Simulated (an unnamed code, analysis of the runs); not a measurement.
# Transmission past a defect: (2,2) C nanotube, divacancy of C and C, part 5 of 5

Aim: how much does this defect scatter, and at which energies?

unnamed code; DFT PBE, plane waves, PAW; relaxation of a wire's period (the session's first sound run).

So far. Step 4 (Relaxation of the scattering region): The largest force component on a free atom ends at 0.043 eV/Å, under the limit of 0.07.  2 atoms of the wire itself, hydrogen apart, moved by over 0.45 Å, up to 0.76 Å. Step 5 (Transmission between the leads): The transmission at the computed energy nearest the Fermi level is 0.584, with 2 channels a spin open in the lead. The lead's Hamiltonian steps by 33.6 meV, which the program calls too much for a lead.

**6. Conductance and thermopower from T(E) (continued)**

T(E) held rigid; rough near sharp steps of T(E). Thermopower at 300 K against shift of the leads' level:

| shift of the leads' level (eV) | thermopower at 300 K (μV/K) |
| --- | --- |
| -1.150 | -76.9 |
| -1.100 | -130 |
| -1.050 | -98.0 |
| -0.950 | -62.9 |
| -0.900 | -55.6 |
| -0.850 | -36.4 |
| -0.800 | -24.2 |
| -0.700 | -22.5 |
| -0.650 | -20.6 |
| -0.600 | -18.7 |
| -0.550 | -17.2 |
| -0.450 | -14.9 |
| -0.400 | -12.7 |
| -0.350 | -5.84 |
| -0.300 | 12.6 |
| -0.200 | 53.0 |
| -0.150 | -13.2 |
| -0.100 | -29.8 |
| -0.050 | -7.71 |
| 0.050 | 44.6 |
| 0.100 | 81.1 |
| 0.150 | 64.0 |
| 0.200 | -15.1 |
| 0.300 | -69.9 |
| 0.350 | 6.55 |
| 0.400 | 87.7 |
| 0.450 | 99.9 |
| 0.550 | 3.02 |
| 0.600 | -10.1 |
| 0.650 | -16.8 |
| 0.700 | -24.2 |
| 0.800 | -23.7 |
| 0.850 | -21.8 |
| 0.900 | -21.2 |
| 0.950 | -21.1 |
| 1.050 | -21.7 |
| 1.100 | -22.1 |
| 1.150 | -22.3 |

The two levels move by half the bias each and T(E) is held rigid. Table of current from the zero-bias T(E) by bias:

| bias (V) | current from the zero-bias T(E) (μA) |
| --- | --- |
| 0.000 | 0 |
| 0.100 | 4.41 |
| 0.200 | 8.10 |
| 0.300 | 10.7 |
| 0.400 | 12.8 |
| 0.500 | 15.7 |
| 0.600 | 19.9 |
| 0.700 | 25.2 |
| 0.800 | 30.2 |
| 0.900 | 34.1 |
| 1.000 | 37.3 |
| 1.100 | 40.1 |
| 1.200 | 42.6 |
| 1.300 | 44.9 |
| 1.400 | 47.0 |
| 1.500 | 48.9 |
| 1.600 | 50.8 |
| 1.700 | 52.6 |
| 1.800 | 54.2 |
| 1.900 | 55.8 |
| 2.000 | 57.3 |

By hand, Mott's formula: S = −(π²k²T/3e) d ln T/dE, and π²k²T/3e = 7.33 μV/K × eV at 300 K. The computed T is 0.682 at -0.050 eV and 0.604 at +0.050 eV, so d ln T/dE ≈ -1.21 per eV and S ≈ 8.84 μV/K, against 14.1 from the integrals. The two differ since ln T is not straight over the thermal window.

The thermopower is 14.1 μV/K. The Lorenz ratio is 0.80, where the Wiedemann-Franz law gives 1. Moving the level by up to 0.1 eV either way gives -30 to 81 μV/K.

**7. Bands of the perfect wire**

This step: DFT PBE, plane waves, PAW; channels and complex bands of a perfect wire; changed: crystal.lattice = [[6.6584, -0.0, 0.0], [-0.0, 6.6584, 0.0], [0.0, 0.0, 1.80764952]], scf.max_iter = 80 (unnamed code).

System of this step: (2,2) C nanotube. The cell holds 8 atoms: 8 C. Cell: a = 6.658 Å, b = 6.658 Å, c = 1.808 Å, α = 90.0°, β = 90.0°, γ = 90.0°. Vacuum lies along a and b. The structure's axis is c.

The input of the run on the perfect lead is made doubtful on purpose.

input.yaml

```yaml
crystal:
  lattice:
    - [6.6584, 0.0, 0.0]
    - [0.0, 6.6584, 0.0]
    - [0.0, 0.0, 1.80764952]
  atoms:
    - { symbol: C, position: [0.623207161, 0.582076958, 0.0] }
    - { symbol: C, position: [0.634051142, 0.436873265, 0.0] }
    - { symbol: C, position: [0.417923042, 0.623207161, 0.5] }
    - { symbol: C, position: [0.563126735, 0.634051142, 0.5] }
    - { symbol: C, position: [0.436873265, 0.365948858, 0.5] }
    - { symbol: C, position: [0.582076958, 0.376792839, 0.5] }
    - { symbol: C, position: [0.365948858, 0.563126735, 0.0] }
    - { symbol: C, position: [0.376792839, 0.417923042, 0.0] }
kpoints:
  mp_grid: { grid: [1, 1, 31] }
scf:
  occupations: { method: fermi_dirac, width: 0.05 }
  max_iter: 80
hamiltonian:
  xc: pbe
output:
  transmission:
    e_range: [-1.5, 1.5]
    de: 0.05
    kmesh: [1, 1]
    reduced_basis: true
    leads: [[0, 0]]
basis:
  ecutwfc: "340 eV"
```

Run with:

```bash
dft run input.yaml --threads 8 --pin off --max-ram 16384MiB --backend cpu --events-out ev --progress --plain --runs-dir out
```

Numbers of over 12 decimals in the logs are rounded to 6 here.

Output:

```text
[...]
Crystal: 8 atoms, lattice volume = 80.141 Å³
Basis set: ecut = 340 eV, 1161 PW (Γ)
Bands: 24, of which v1, the nominal top of the filled ones, is band 16 counted from 1 (15 counted from 0)
Symmetry: 8 space group operations
[...]
k-points: 16 of 31
[...]
SCF iter   1: F=—  HF=-1894.754961 eV  |F-HF|=—  |Δ(HF+E_count)|=         —  Δρ=1.30e-1  dr2=8.09e0  ethr=1.77e-3  ⟨swp⟩=8.0  Hψ=2653  notcnv=0  defer=10
[...]
SCF iter   9: F=-1891.935363 eV  HF=-1891.935363 eV  |F-HF|=7.55e-9  |Δ(HF+E_count)|=   5.55e-6  Δρ=2.58e-6  dr2=5.93e-9  ethr=3.13e-10  ⟨swp⟩=10.1  Hψ=2140  notcnv=0
SCF 1 converged in 9 iterations: F = -1891.935363 eV  dr2 = 5.93e-9
[...]
transmission: 3 of 3 steps passed
SCF converged after 9 iterations
Free energy (F): -1891.935363 eV
[...]
Internal energy: -1891.935284 eV  (E = F + TS)
E sigma→0 (E₀):  -1891.935323 eV
Entropy (-TS):   -0.000079 eV (-0.010 meV/atom)
Fermi energy:    6.449461 eV
[...]
--- Band table (eV; the first three rows and the last of 16) ---
  k-point 0: bands = [... 12 lower, -2.1819, 1.1761, 4.9139, 5.8116, 6.8107, 8.0097, 9.8256, 9.8256, ... 4 higher]
  k-point 1: bands = [... 12 lower, -2.1374, 1.1351, 4.7615, 5.8317, 6.8573, 8.0297, 9.8692, 9.8692, ... 4 higher]
  k-point 2: bands = [... 12 lower, -2.0669, 1.0111, 4.3267, 5.8880, 6.9974, 8.0898, 9.9968, 9.9968, ... 4 higher]
  k-point 15: bands = [... 12 lower, -2.4522, -1.5504, 2.4620, 2.4620, 7.3606, 7.3606, 12.6728, 13.2042, ... 4 higher]
--- Transmission ---
  basis      : 317 plane waves across, 3 finite elements along
  points     : 1, standing for a mesh of 1 x 1
[...]
crystal 0  : C8, at the sites [0, 0], period 1.8076 Å: whole cells are its period
[...]
channels       : 0.000000e0 a spin
[...]
slowest decay  : 0.1949 /Å at (0.0000, 0.0000)
```

It took 9.5 s on 8 threads of Arm Neoverse V2, shared host; peak memory 1.7 GiB.

Residual by cycle:

cycle, log10 residual and a bar from the least value:
```
        1        0.9 ##############################
        2        0.4 ############################
        3       -0.3 ##########################
        4       -1.8 #####################
        5       -3.3 ################
        6       -3.8 ###############
        7       -4.7 ############
        8       -5.9 ########
        9       -8.2
```

The run finished. A setting was moved off its sound value on purpose, so it serves as a test and not as the result.

The fault put into the input: a lattice far too small (crystal.lattice).

Side by side:

| quantity | this run | sound run | difference |
| --- | --- | --- | --- |
| energy at zero smearing (eV) | -1891.9 | -1998.7 | 107 |
| channels at the energy nearest the Fermi level, one spin | 0 | 2 | -2 |
| band gap (eV) | 0.764 | 0 | 0.764 |

The two runs differ clearly in the channels at the energy nearest the Fermi level, one spin: 0 against 2.

**8. Outcome**

| Quantity | Value |
| --- | --- |
| conductance, divacancy of C and C | 0.583 G₀ |
| thermopower, divacancy of C and C | 14.1 μV/K |

Summed over the computed window, 21 % of the lead's open channels pass the defect; the conductance at 300 K is 0.583 G₀. The energy step of 0.05 eV was too wide for the program's own thermal average, so the values at 300 K come from a linear interpolation of T(E) and are rough where T(E) is steep. Transport is coherent and elastic here: the atoms are frozen, so scattering by vibrations plays no part. With divacancy of C and C several atoms of the wire itself moved far in the relaxation, so the changed stretch between the held leads may scatter as well as the defect. The free region is short: held atoms still bear up to 1.0 eV/Å after a relaxation. In 1 run the program finds the step of the lead's Hamiltonian too large, so longer leads may change the transmission. A cutoff under the files' recommended one was taken to save time; its effect on T(E) was not tested here.

[Logs are printed without paths, hosts, clocks, repeated set-up lines and the standing remarks that a program may print on its own settings, such as how far it seeks lower states.]

[Hosts, paths, dates, database ids (printed as entryN), source tags and the programs' standing remarks are cut or masked in the printed files.]
